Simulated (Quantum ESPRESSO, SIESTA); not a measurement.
## bcc W: electronic free energy of the static lattice less the lowest against volume, fitted and tested on a withheld row

System: bcc W, 1 W in the cell, space group Im-3m.

Method: Kohn-Sham DFT, PBEsol, GBRV 1.5 ultrasoft pseudopotentials, plane waves (Quantum ESPRESSO 7.5). Settings shared by all rows: setting pp gbrv-pbesol-1.5, setting xc PBEsol, setting ecut 45, setting ecutrho 270, setting stress on, setting alpha 0.3, setting mix plain, setting width 0.1, setting sym 1, setting ε 1.00e-8, setting k (14, 14, 14), 14×14×14 k-mesh.

Each row is one run; the cell is scaled evenly and the fractional positions agree within 0.0002.

Results; the value marked ? is withheld (times on 2 MPI ranks of Arm Neoverse N1, shared host):

```tsv
volume (Å³/atom)	electronic free energy of the static lattice less the lowest (meV/atom)	time
14.793	60.9	12 s
15.114	25.0	11 s
15.436	5.2	11 s
15.757	0.0	12 s
16.079	8.1	13 s
16.4	?	12 s
16.722	58.2	12 s
17.043	98.2	12 s
17.365	147.0	12 s
```

**Question.** Fit the rows given and predict the electronic free energy of the static lattice less the lowest at volume = 16.4 Å³/atom.

**Law.** Energy against volume follows the Birch–Murnaghan form, which is a polynomial in the Eulerian strain: third order, a cubic in t = (V/16.079)^(−2/3) − 1. In symbols, E = c0 + c1 t + c2 t² + c3 t³, with electronic free energy of the static lattice less the lowest in meV/atom.

**Fit.** Least squares on 8 rows gives c0 = 8.0115, c1 = -1056.19, c2 = 34561.4 and c3 = 1996.34.

```tsv
volume (Å³/atom)	t	computed	fit	computed − fit
14.793	0.057147	60.9	60.89	0.01
15.114	0.042125	25.0	25.00	0.00
15.436	0.027581	5.2	5.21	-0.01
15.757	0.013578	0.0	0.05	-0.05
16.079	0	8.1	8.01	0.09
16.722	-0.025802	58.2	58.24	-0.04
17.043	-0.038073	98.2	98.21	-0.01
17.365	-0.050002	147.0	146.98	0.02
```

The slope vanishes at t = 0.01526, so the minimum lies at V = 16.079 × (1 + t)^(−3/2) = 15.72 Å³/atom. There B = V d²E/dV² = (4/9)(1 + t)² (d²E/dt²) / V = 324 GPa.

**Prediction.** At volume = 16.4 Å³/atom, t = -0.013092, so the law predicts 27.76 meV/atom. The computed value is 27.7 meV/atom, within one unit of its last digit of the prediction. The row lies between fitted rows, so this is an interpolation. The miss is of the size of the rounding of the printed values.

[Logs are printed without paths, hosts, clocks, repeated set-up lines and the standing remarks that a program may print on its own settings, such as how far it seeks lower states.]

[Hosts, paths, dates, database ids (printed as entryN), source tags and the programs' standing remarks are cut or masked in the printed files.]
